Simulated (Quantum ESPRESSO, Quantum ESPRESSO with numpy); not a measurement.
# Ag3TeBr (invented, antiperovskite type): band edges, effective masses and transport, part 7 of 7

How do electrons and holes move in Ag3TeBr (invented, antiperovskite type)? Find the band edges, their curvature and the transport coefficients against doping.

Quantum ESPRESSO 7.5; DFT PBE, scalar-relativistic, plane waves, SSSP efficiency pseudopotentials.

So far. Step 4 (Ground state): At this level the gap is 1.27 eV on the k-mesh of the self-consistent run, which can miss the band edges. Step 6 (Bands along a path): On this path the gap is indirect, 1.27 eV, with the valence top at M and the conduction bottom at Γ. The least direct gap is 1.63 eV. The relaxed cell has a = 5.370 Å (conventional setting).

## (9) Effective masses

The curvature is taken from levels at small steps around each extremum, in 13 directions and at two step lengths.

File bands.in:

```
&CONTROL
  verbosity = 'high'
  calculation = 'bands'
  prefix      = 'x'
  outdir      = './tmp'
  pseudo_dir  = './pseudo'
/
&SYSTEM
  nbnd = 46
  ibrav       = 0
  nat         = 5
  ntyp        = 3
  ecutwfc     = 45.0
  ecutrho     = 360.0
  occupations = 'smearing'
  smearing    = 'mv'
  degauss     = 0.02
/
&ELECTRONS
  diago_full_acc = .true.
  diago_thr_init = 1.0d-9
  conv_thr         = 1.0d-12
  mixing_beta      = 0.7
  electron_maxstep = 100
/
ATOMIC_SPECIES
 Br     79.9040  Br.upf
 Te    127.6000  Te.upf
 Ag    107.8682  Ag.upf
CELL_PARAMETERS angstrom
     5.369742686    0.000000000    0.000000000
     0.000000000    5.369742686    0.000000000
     0.000000000    0.000000000    5.369742686
ATOMIC_POSITIONS crystal
 Br     0.000000000   0.000000000   0.000000000
 Te     0.500000000   0.500000000   0.500000000
 Ag     0.500000000   0.500000000   0.000000000
 Ag     0.500000000   0.000000000   0.500000000
 Ag     0.000000000   0.500000000   0.500000000
K_POINTS crystal
 212
   0.000000000  0.000000000  0.000000000 1
   0.006836969  0.000000000  0.000000000 1
   0.000000000  0.006836969  0.000000000 1
   0.000000000  0.000000000  0.006836969 1
   0.004834467  0.004834467  0.000000000 1
   0.004834467 -0.004834467  0.000000000 1
   0.004834467  0.000000000  0.004834467 1
   0.004834467  0.000000000 -0.004834467 1
      [... 204 more points cut here ...]
```

The run is started by

```console
OMP_NUM_THREADS=1 mpirun -n 4 pw.x -nk 4 -in bands.in > bands.out
```

The program printed:

```text
[banner, memory and clock lines left out]
Program PWSCF v.7.5

     Atomic positions and unit cell read from directory:
     ./tmp/x.save/

     Message from routine setup:
     using ibrav=0 with symmetry is DISCOURAGED, use correct ibrav instead

     G-vector sticks info

     bravais-lattice index     =            0
     lattice parameter (alat)  =      10.1473  a.u.
     unit-cell volume          =    1044.8574 (a.u.)^3
     number of atoms/cell      =            5
     number of atomic types    =            3
     number of electrons       =        70.00
     number of Kohn-Sham states=           46
     kinetic-energy cutoff     =      45.0000  Ry
     charge density cutoff     =     360.0000  Ry
     Exchange-correlation= PBE
                           (   1   4   3   4   0   0   0)

     celldm(1)=  10.147343  celldm(2)=   0.000000  celldm(3)=   0.000000
     celldm(4)=   0.000000  celldm(5)=   0.000000  celldm(6)=   0.000000

     crystal axes: (cart. coord. in units of alat)
               a(1) = (   1.000000   0.000000   0.000000 )
               a(2) = (   0.000000   1.000000   0.000000 )
               a(3) = (   0.000000   0.000000   1.000000 )

     reciprocal axes: (cart. coord. in units 2 pi/alat)
               b(1) = (  1.000000  0.000000  0.000000 )
               b(2) = (  0.000000  1.000000  0.000000 )
               b(3) = (  0.000000  0.000000  1.000000 )

     PseudoPot. # 1 for Br read from file:
     ./pseudo/Br.upf
     Pseudo is Ultrasoft + core correction, Zval =  7.0
     Using radial grid of  879 points,  6 beta functions with:
                l(1) =   0
                l(2) =   0
                l(3) =   1
                l(4) =   1
                l(5) =   2
                l(6) =   2
     Q(r) pseudized with  8 coefficients,  rinner =    1.100   1.100   1.100
                                                       1.100   1.100

     PseudoPot. # 2 for Te read from file:
     ./pseudo/Te.upf
     Pseudo is Ultrasoft + core correction, Zval =  6.0
     Using radial grid of  891 points,  5 beta functions with:
                l(1) =   0
                l(2) =   0
                l(3) =   1
                l(4) =   1
                l(5) =   2
     Q(r) pseudized with  6 coefficients,  rinner =    1.800   1.800   1.800
                                                       1.800   1.800

     PseudoPot. # 3 for Ag read from file:
     ./pseudo/Ag.upf
     Pseudo is Norm-conserving, Zval = 19.0
     Using radial grid of 1398 points,  6 beta functions with:
                l(1) =   0
                l(2) =   0
                l(3) =   1
                l(4) =   1
                l(5) =   2
                l(6) =   2

     atomic species   valence    mass     pseudopotential
     Br                7.00    79.90400     Br( 1.00)
     Te                6.00   127.60000     Te( 1.00)
     Ag               19.00   107.86820     Ag( 1.00)

     48 Sym. Ops., with inversion, found

   Cartesian axes

     site n.     atom                  positions (alat units)
         1        Br     tau(   1) = (   0.0000000   0.0000000   0.0000000  )
         2        Te     tau(   2) = (   0.5000000   0.5000000   0.5000000  )
         3        Ag     tau(   3) = (   0.5000000   0.5000000   0.0000000  )
         4        Ag     tau(   4) = (   0.5000000   0.0000000   0.5000000  )
         5        Ag     tau(   5) = (   0.0000000   0.5000000   0.5000000  )

   Crystallographic axes

     site n.     atom                  positions (cryst. coord.)
         1        Br     tau(   1) = (  0.0000000  0.0000000  0.0000000  )
         2        Te     tau(   2) = (  0.5000000  0.5000000  0.5000000  )
         3        Ag     tau(   3) = (  0.5000000  0.5000000  0.0000000  )
         4        Ag     tau(   4) = (  0.5000000  0.0000000  0.5000000  )
         5        Ag     tau(   5) = (  0.0000000  0.5000000  0.5000000  )

     number of k points=   212  Marzari-Vanderbilt smearing, width (Ry)=  0.0200
                       cart. coord. in units 2pi/alat
        k(    1) = (   0.0000000   0.0000000   0.0000000), wk =   0.0094340
        k(    2) = (   0.0068370   0.0000000   0.0000000), wk =   0.0094340
        k(    3) = (   0.0000000   0.0068370   0.0000000), wk =   0.0094340
        k(    4) = (   0.0000000   0.0000000   0.0068370), wk =   0.0094340
        k(    5) = (   0.0048345   0.0048345   0.0000000), wk =   0.0094340
        k(    6) = (   0.0048345  -0.0048345   0.0000000), wk =   0.0094340
        [...]

                       cryst. coord.
        k(    1) = (   0.0000000   0.0000000   0.0000000), wk =   0.0094340
        k(    2) = (   0.0068370   0.0000000   0.0000000), wk =   0.0094340
        k(    3) = (   0.0000000   0.0068370   0.0000000), wk =   0.0094340
        k(    4) = (   0.0000000   0.0000000   0.0068370), wk =   0.0094340
        k(    5) = (   0.0048345   0.0048345   0.0000000), wk =   0.0094340
        k(    6) = (   0.0048345  -0.0048345   0.0000000), wk =   0.0094340
        [...]

     Dense  grid:   120473 G-vectors     FFT dimensions: (  64,  64,  64)

     Smooth grid:    42691 G-vectors     FFT dimensions: (  45,  45,  45)

     Dynamical RAM for                 wfc:       3.74 MB

     Dynamical RAM for     wfc (w. buffer):       3.74 MB

     Dynamical RAM for           str. fact:       5.51 MB

     Dynamical RAM for           local pot:       0.00 MB

     Dynamical RAM for          nlocal pot:       6.91 MB

     Dynamical RAM for                qrad:       4.57 MB

     Dynamical RAM for          rho,v,vnew:      11.51 MB

     Dynamical RAM for           G-vectors:       7.22 MB

     Dynamical RAM for          h,s,v(r/c):       0.39 MB

     Dynamical RAM for          <psi|beta>:       0.06 MB

     Dynamical RAM for                 psi:       7.48 MB

     Dynamical RAM for                hpsi:       7.48 MB

     Dynamical RAM for                spsi:       7.48 MB

     Dynamical RAM for      wfcinit/wfcrot:       7.53 MB

     Dynamical RAM for           addusdens:      87.32 MB

     The potential is recalculated from file :
     ./tmp/x.save/charge-density

     Starting wfcs are   38 randomized atomic wfcs +    8 random wfcs

     Band Structure Calculation
     Davidson diagonalization with overlap

     Computing kpt #:     1  of    53 on this pool

     Computing kpt #:     2  of    53 on this pool

     Computing kpt #:     3  of    53 on this pool

     Computing kpt #:     4  of    53 on this pool

     Computing kpt #:     5  of    53 on this pool

     Computing kpt #:     6  of    53 on this pool

     Computing kpt #:     7  of    53 on this pool

     Computing kpt #:     8  of    53 on this pool

     Computing kpt #:     9  of    53 on this pool

     Computing kpt #:    10  of    53 on this pool

     Computing kpt #:    11  of    53 on this pool

     Computing kpt #:    12  of    53 on this pool

     Computing kpt #:    13  of    53 on this pool

     Computing kpt #:    14  of    53 on this pool

     Computing kpt #:    15  of    53 on this pool

     Computing kpt #:    16  of    53 on this pool

[...]
Computing kpt #:    46  of    53 on this pool

     Computing kpt #:    47  of    53 on this pool

     Computing kpt #:    48  of    53 on this pool

     Computing kpt #:    49  of    53 on this pool

     Computing kpt #:    50  of    53 on this pool

     Computing kpt #:    51  of    53 on this pool

     Computing kpt #:    52  of    53 on this pool

     Computing kpt #:    53  of    53 on this pool

     ethr =  1.00E-09,  avg # of iterations = 39.4

     End of band structure calculation

          k = 0.0000 0.0000 0.0000 (  5377 PWs)   bands (ev):

   -84.9933 -84.9931 -84.9931 -48.5997 -48.5997 -48.5997 -48.3876 -48.3876
   -48.3876 -48.3873 -48.3873 -48.3873  -6.8614  -5.7162   2.1837   2.1837
     2.1837   2.3609   2.3609   2.7421   2.7421   2.9619   2.9619   2.9619
     2.9759   2.9759   2.9759   3.0637   3.1716   3.3322   3.3322   3.3322
     5.1555   5.1555   5.1555   7.0518   7.7268   7.7268  13.2709  13.2709
    13.2709  13.2851  13.2851  13.2851  14.5205  14.5205

          k = 0.0068 0.0000 0.0000 (  5377 PWs)   bands (ev):

   -84.9933 -84.9931 -84.9931 -48.5997 -48.5997 -48.5997 -48.3876 -48.3876
   -48.3876 -48.3873 -48.3873 -48.3873  -6.8614  -5.7162   2.1837   2.1837
     2.1837   2.3596   2.3609   2.7421   2.7421   2.9611   2.9611   2.9619
     2.9758   2.9758   2.9759   3.0626   3.1715   3.3332   3.3332   3.3338
     5.1551   5.1555   5.1555   7.0529   7.7269   7.7276  13.2687  13.2688
    13.2688  13.2843  13.2844  13.2844  14.5207  14.5233

          k = 0.0000 0.0068 0.0000 (  5377 PWs)   bands (ev):

   -84.9933 -84.9931 -84.9931 -48.5997 -48.5997 -48.5997 -48.3876 -48.3876
   -48.3876 -48.3873 -48.3873 -48.3873  -6.8614  -5.7162   2.1837   2.1837
     2.1837   2.3596   2.3609   2.7421   2.7421   2.9611   2.9611   2.9619
     2.9758   2.9758   2.9759   3.0626   3.1715   3.3332   3.3332   3.3338
     5.1551   5.1555   5.1555   7.0529   7.7269   7.7276  13.2687  13.2688
    13.2688  13.2843  13.2844  13.2844  14.5207  14.5233

          k = 0.0000 0.0000 0.0068 (  5377 PWs)   bands (ev):

   -84.9933 -84.9931 -84.9931 -48.5997 -48.5997 -48.5997 -48.3876 -48.3876
   -48.3876 -48.3873 -48.3873 -48.3873  -6.8614  -5.7162   2.1837   2.1837
     2.1837   2.3596   2.3609   2.7421   2.7421   2.9611   2.9611   2.9619
     2.9758   2.9758   2.9759   3.0626   3.1715   3.3332   3.3332   3.3338
     5.1551   5.1555   5.1555   7.0529   7.7269   7.7276  13.2687  13.2688
    13.2688  13.2843  13.2844  13.2844  14.5207  14.5233

     [... levels at further points cut ...]
          k = 0.3512 0.2723 0.2723 (  5328 PWs)   bands (ev):

   -84.9932 -84.9932 -84.9932 -48.6017 -48.5986 -48.5983 -48.3883 -48.3882
   -48.3881 -48.3868 -48.3867 -48.3867  -6.8299  -5.3004   0.7780   0.9722
     1.1517   2.4601   2.4854   2.5232   2.6417   2.6459   2.7440   2.7976
     2.8801   2.9007   3.0030   3.0192   3.0883   3.8522   4.1535   4.4236
     5.1744   5.4155   5.6372   9.4817   9.5416   9.6716  10.1774  10.4391
    10.5532  13.9566  14.1968  14.7028  15.3679  15.7699

     XML data file, pseudopotentials, collected wavefunctions
```

It took 1.8 min on 4 MPI ranks of Intel Xeon Platinum 8488C (Sapphire Rapids), shared host; peak memory 0.16 GiB.

This step gave:

```
gap                             : 1.271 eV
least direct gap at the extrema : 1.626 eV
```

Principal masses from central differences at 0.008 and 0.03 1/Å; none where several bands meet, where no mass tensor could be fitted or where the gap at the point is too small for a parabola; 0.04 and 0.08 1/Å away from Γ, extrapolated to zero step, since the plane-wave count jumps with k. Band extrema:

```csv
band,point,k1,k2,k3,valleys in the zone,degeneracy,E - E_VBM (eV),direct gap there (eV),m1 (m_e),m2 (m_e),m3 (m_e),DOS mass of one valley (m_e),conductivity mass (m_e),non-parabolicity (1/eV)
conduction,Γ,0,0,0,1,1,1.271,1.896,0.211,0.211,0.211,0.211,0.211,-
conduction,M,0,-0.5,-0.5,3,1,1.626,1.626,0.151,0.753,0.753,0.441,0.323,-
valence,M,0,-0.5,-0.5,3,2,0,1.626,-,-,-,-,-,-
valence,Γ-R 0.62,0.3118,0.3118,0.3118,8,1,-0.1322,3.908,0.405,6.87,6.87,2.67,1.09,-
```

Cartesian directions of the cell. Directional masses, by row:

```csv
band,point,branch from the edge,offset from the edge (eV),m along 100 (m_e),m along 010 (m_e),m along 001 (m_e),m along 110 (m_e),m along 101 (m_e),m along 011 (m_e),m along 111 (m_e)
conduction,Γ,1,0,0.211,0.211,0.211,0.211,0.211,0.211,0.211
conduction,M,1,0,0.151,0.753,0.753,0.251,0.251,0.753,0.323
valence,M,1,0,1.03,1.26,1.26,1.13,1.13,1.93,1.5
valence,M,2,0,1.03,0.533,0.533,0.704,0.704,0.465,0.57
valence,Γ-R 0.62,1,0,1.09,1.09,1.09,0.59,0.59,0.59,0.405
```

Band alignment, in eV, zero at the valence-band maximum:

```csv
,energy (eV)
conduction Γ,1.27
conduction M,1.63
valence M,0.00
valence M,0.00
valence Γ-R 0.62,-0.13
```

The refined gap is 1.271 eV, within a few meV of the value on the ground-state mesh. Spin–orbit coupling is left out, and with these heavy atoms it can move the edges and change the masses.

## (10) Boltzmann transport at constant relaxation time

The bands are interpolated by star functions and summed on a fine mesh. With rigid bands and one relaxation time τ, the Seebeck coefficient is free of τ and the conductivities scale with it.

This step: DFT PBE, scalar-relativistic, plane waves, SSSP efficiency pseudopotentials (Quantum ESPRESSO with numpy post-processing).

This step gave:

```
hole density-of-states mass at 300 K     : 3.79 m_e, all valleys
electron density-of-states mass at 300 K : 0.209 m_e, all valleys; rough where light
gap used                                 : 1.271 eV
```

Rigid bands, constant relaxation time; rows that the mesh does not resolve are left out; x, y and z agree. Transport, by row, the first 40 of 48 rows:

```csv
T (K),"doping (cm^-3, + holes)",mu - E_VBM (eV),S x (uV/K),sigma/tau x (1/(Ω m s)),kappa_e/tau x (W/(m K s)),S² sigma/tau x (W/(m K² s)),"R_H, B along z (cm³/C)",Lorenz number (1e-8 V²/K²),conductivity mass (m_e),minority/majority carriers,mean S with tau ~ 1/DOS (uV/K)
300,-1.00e21,1.867,-37.5,6.53e19,4.82e14,9.20e10,-0.00391,2.46,0.431,7.80e-33,-0.7
300,-3.00e20,1.703,-57.2,2.34e19,1.75e14,7.65e10,-0.0173,2.49,0.361,1.50e-29,5.6
300,-1.00e20,1.576,-43.7,9.30e18,7.57e13,1.77e10,-0.0607,2.71,0.303,6.20e-27,9.2
300,-3.00e19,1.422,-68.2,3.35e18,2.27e13,1.56e10,-0.207,2.26,0.252,7.90e-24,-37.8
300,-1.00e19,1.341,-122.1,1.20e18,7.57e12,1.79e10,-0.627,2.1,0.234,5.60e-22,-80
300,-3.00e18,1.287,-205,3.77e17,2.19e12,1.58e10,-2.08,1.94,0.224,1.50e-20,-155
300,-1.00e18,1.252,-292.8,1.28e17,7.17e11,1.09e10,-6.24,1.87,0.221,1.70e-19,-239.5
300,-1.00e17,1.189,-488,1.28e16,7.10e10,3.06e9,-62.4,1.84,0.219,2.00e-17,-433
300,1.00e17,0.1945,877.1,2.23e15,1.45e10,1.72e9,60.6,2.17,1.26,2.00e-17,797.4
300,1.00e18,0.1349,678.7,2.23e16,1.45e11,1.03e10,6.06,2.17,1.26,2.00e-19,599.1
300,3.00e18,0.1064,584.2,6.70e16,4.35e11,2.29e10,2.02,2.17,1.26,2.20e-20,504.6
300,1.00e19,0.075,481,2.23e17,1.45e12,5.16e10,0.605,2.17,1.26,2.00e-21,401.5
300,3.00e19,0.0458,387.9,6.66e17,4.35e12,1.00e11,0.201,2.18,1.27,2.10e-22,308.6
300,1.00e20,0.0119,289.3,2.19e18,1.45e13,1.83e11,0.0593,2.21,1.29,1.70e-23,210.7
300,3.00e20,-0.0238,207.6,6.38e18,4.33e13,2.75e11,0.0189,2.26,1.33,1.40e-24,130
300,1.00e21,-0.075,138.1,1.98e19,1.38e14,3.78e11,0.00476,2.32,1.42,5.90e-26,61
600,-1.00e21,1.849,-79.5,6.34e19,9.85e14,4.01e11,-0.00385,2.59,0.444,2.10e-16,-0.3
600,-3.00e20,1.68,-104.2,2.28e19,3.73e14,2.47e11,-0.0171,2.73,0.372,1.80e-14,22.6
600,-1.00e20,1.544,-105.7,9.00e18,1.65e14,1.01e11,-0.0597,3.06,0.313,7.60e-13,-4.6
600,-3.00e19,1.401,-136.6,3.16e18,4.76e13,5.91e10,-0.208,2.51,0.267,4.00e-11,-73
600,-1.00e19,1.308,-205.9,1.12e18,1.50e13,4.77e10,-0.627,2.23,0.251,7.40e-10,-144.3
600,-3.00e18,1.231,-299.7,3.46e17,4.39e12,3.11e10,-2.09,2.11,0.244,1.10e-8,-236.7
600,-1.00e18,1.169,-391.3,1.16e17,1.45e12,1.78e10,-6.28,2.08,0.242,1.10e-7,-327.8
600,-1.00e17,1.048,-588.4,1.17e16,1.45e11,4.05e9,-62.8,2.06,0.241,1.10e-5,-524.5
600,1.00e17,0.4586,995.7,1.89e15,2.04e10,1.88e9,40.4,1.8,1.49,1.10e-5,898
600,1.00e18,0.3396,797.5,1.89e16,1.99e11,1.20e10,4.04,1.75,1.49,1.10e-7,717
600,3.00e18,0.2827,702.9,5.68e16,5.97e11,2.81e10,1.35,1.75,1.49,1.20e-8,622.5
600,1.00e19,0.2204,599.3,1.89e17,1.99e12,6.80e10,0.403,1.75,1.49,1.10e-9,519
600,3.00e19,0.1632,505,5.67e17,5.95e12,1.45e11,0.134,1.75,1.49,1.20e-10,425
600,1.00e20,0.0996,402.5,1.88e18,1.97e13,3.05e11,0.0394,1.74,1.5,1.10e-11,323.6
600,3.00e20,0.0392,311.2,5.58e18,5.79e13,5.40e11,0.0124,1.73,1.52,1.10e-12,235.3
600,1.00e21,-0.0345,216.8,1.80e19,1.81e14,8.44e11,0.00308,1.68,1.57,8.10e-14,152.2
900,-1.00e21,1.82,-118.6,6.14e19,1.42e15,8.64e11,-0.00373,2.57,0.459,9.80e-11,0.2
900,-3.00e20,1.642,-150.7,2.18e19,5.76e14,4.94e11,-0.0167,2.95,0.389,3.30e-9,9.9
900,-1.00e20,1.497,-171.6,8.44e18,2.51e14,2.48e11,-0.0582,3.3,0.334,6.30e-8,-34.4
900,-3.00e19,1.354,-218.1,2.87e18,8.09e13,1.37e11,-0.206,3.13,0.295,1.30e-6,-110.9
900,-1.00e19,1.247,-291.1,1.01e18,2.68e13,8.54e10,-0.625,2.95,0.28,1.60e-5,-192.8
900,-3.00e18,1.145,-386.5,3.09e17,8.01e12,4.61e10,-2.09,2.88,0.274,2.00e-4,-291
900,-1.00e18,1.057,-478.2,1.04e17,2.75e12,2.37e10,-6.27,2.95,0.272,0.0018,-383.8
900,-1.00e17,0.8886,-622.4,1.23e16,1.14e12,4.78e9,-51.7,10.3,-,0.14,-568.4
```

Mean of the diagonal. Table of Seebeck coefficient by p-type doping:

```csv
p-type doping (cm^-3),300 K (μV/K),600 K (μV/K),900 K (μV/K)
1.0e17,877,996,170
1.0e18,679,798,822
3.0e18,584,703,747
1.0e19,481,599,645
3.0e19,388,505,551
1.0e20,289,402,447
3.0e20,208,311,354
1.0e21,138,217,252
```

The density of states has structure finer than the step of the table below, so its rows give means over 0.1 eV, whole bins alone (the curve runs from -1.5 to 2.76 eV). Peaks (eV: height): -0.60: 19.0, -0.18: 9.45, 2.20: 3.37.

The density of states by energy, zero at the valence-band maximum; means over each step:

```csv
energy (eV),density of states (states/eV/cell)
-1.4,2.70
-1.3,2.64
-1.2,2.90
-1.1,2.85
-1.0,2.80
-0.9,2.99
-0.8,4.01
-0.7,5.79
-0.6,13.8
-0.5,7.66
-0.4,5.82
-0.3,7.09
-0.2,8.71
-0.1,4.31
0.0,0.564
0.1,0
0.2,0
0.3,0
0.4,0
0.5,0
0.6,0
0.7,0
0.8,0
0.9,0
1.0,0
1.1,0
1.2,0
1.3,0.0157
1.4,0.0416
1.5,0.0682
1.6,0.123
1.7,0.414
1.8,0.686
1.9,1.09
2.0,2.38
2.1,2.96
2.2,3.04
2.3,2.25
2.4,1.99
2.5,1.88
2.6,1.73
2.7,1.76
```

The hot, lightly doped rows show conduction by both carriers. Its onset is set by the gap, which a semilocal level does not get right.

Settings: bands on 10×10×10 points, 416 star functions (5 a point), sums on 70×70×70; no shift of the gap.

The thermal density-of-states mass of electrons, 0.21 mₑ, agrees with 0.21 mₑ from the curvature and the valley count.

## (11) Results

* gap: 1.271 eV, indirect
* valence-band maximum: M
* conduction-band minimum: Γ
* electron masses (mₑ): 0.211, 0.211, 0.211
* hole valleys: 3
* hole masses along [100], from the top branch down (mₑ): 1.03, 1.03
* hole masses along [111], from the top branch down (mₑ): 1.5, 0.57
* Seebeck coefficient at 300 K, n-type 1e19 cm⁻³ (x, y, z): -122, -122, -122 µV/K
* Seebeck coefficient at 300 K, p-type 1e19 cm⁻³ (x, y, z): 481, 481, 481 µV/K

What this shows: Ag3TeBr (invented, antiperovskite type) has an indirect gap of 1.27 eV at this level, from M to Γ, with conductivity masses of 0.21 mₑ (from the curvature) for electrons and 1.3 mₑ (thermal average) for holes. The conduction valley is nearly isotropic. The valence top is 2-fold degenerate, so holes have several branches whose masses depend on direction. At 1e20 cm⁻³ and 300 K the power factor over τ is larger for holes, by a factor of 10; equal relaxation times are assumed, which favours heavy bands. At low doping and high temperature, carriers excited across this gap cut the Seebeck coefficient and raise the Lorenz number. Between 1e17 and 1e18 cm⁻³ the Seebeck coefficient of holes falls by 198 µV/K, the (k/e) ln 10 = 198 µV/K a decade of a non-degenerate gas. At 300 K and 1e18 cm⁻³ the holes give a Lorenz number of 2.17e-8 V²/K², against 1.86e-8 for one parabolic band: non-parabolic or further bands raise it, and so does an edge that the interpolation resolves poorly, so the value is rough. Semilocal functionals usually give gaps that are too small, and light masses that are too light along with them. Spin–orbit coupling is left out, which can shift and split bands of the heavier elements. The structure was built on a prototype and is not known to exist; its stability against other structures was not tested. An elastic constant combination is negative: this structure is mechanically unstable.

[Launcher and loader lines and one remark on files are left out of these logs.]

[Logs are printed without paths, hosts, clocks, repeated set-up lines and the standing remarks that a program may print on its own settings, such as how far it seeks lower states.]

[Hosts, paths, dates, database ids (printed as entryN), source tags and the programs' standing remarks are cut or masked in the printed files.]
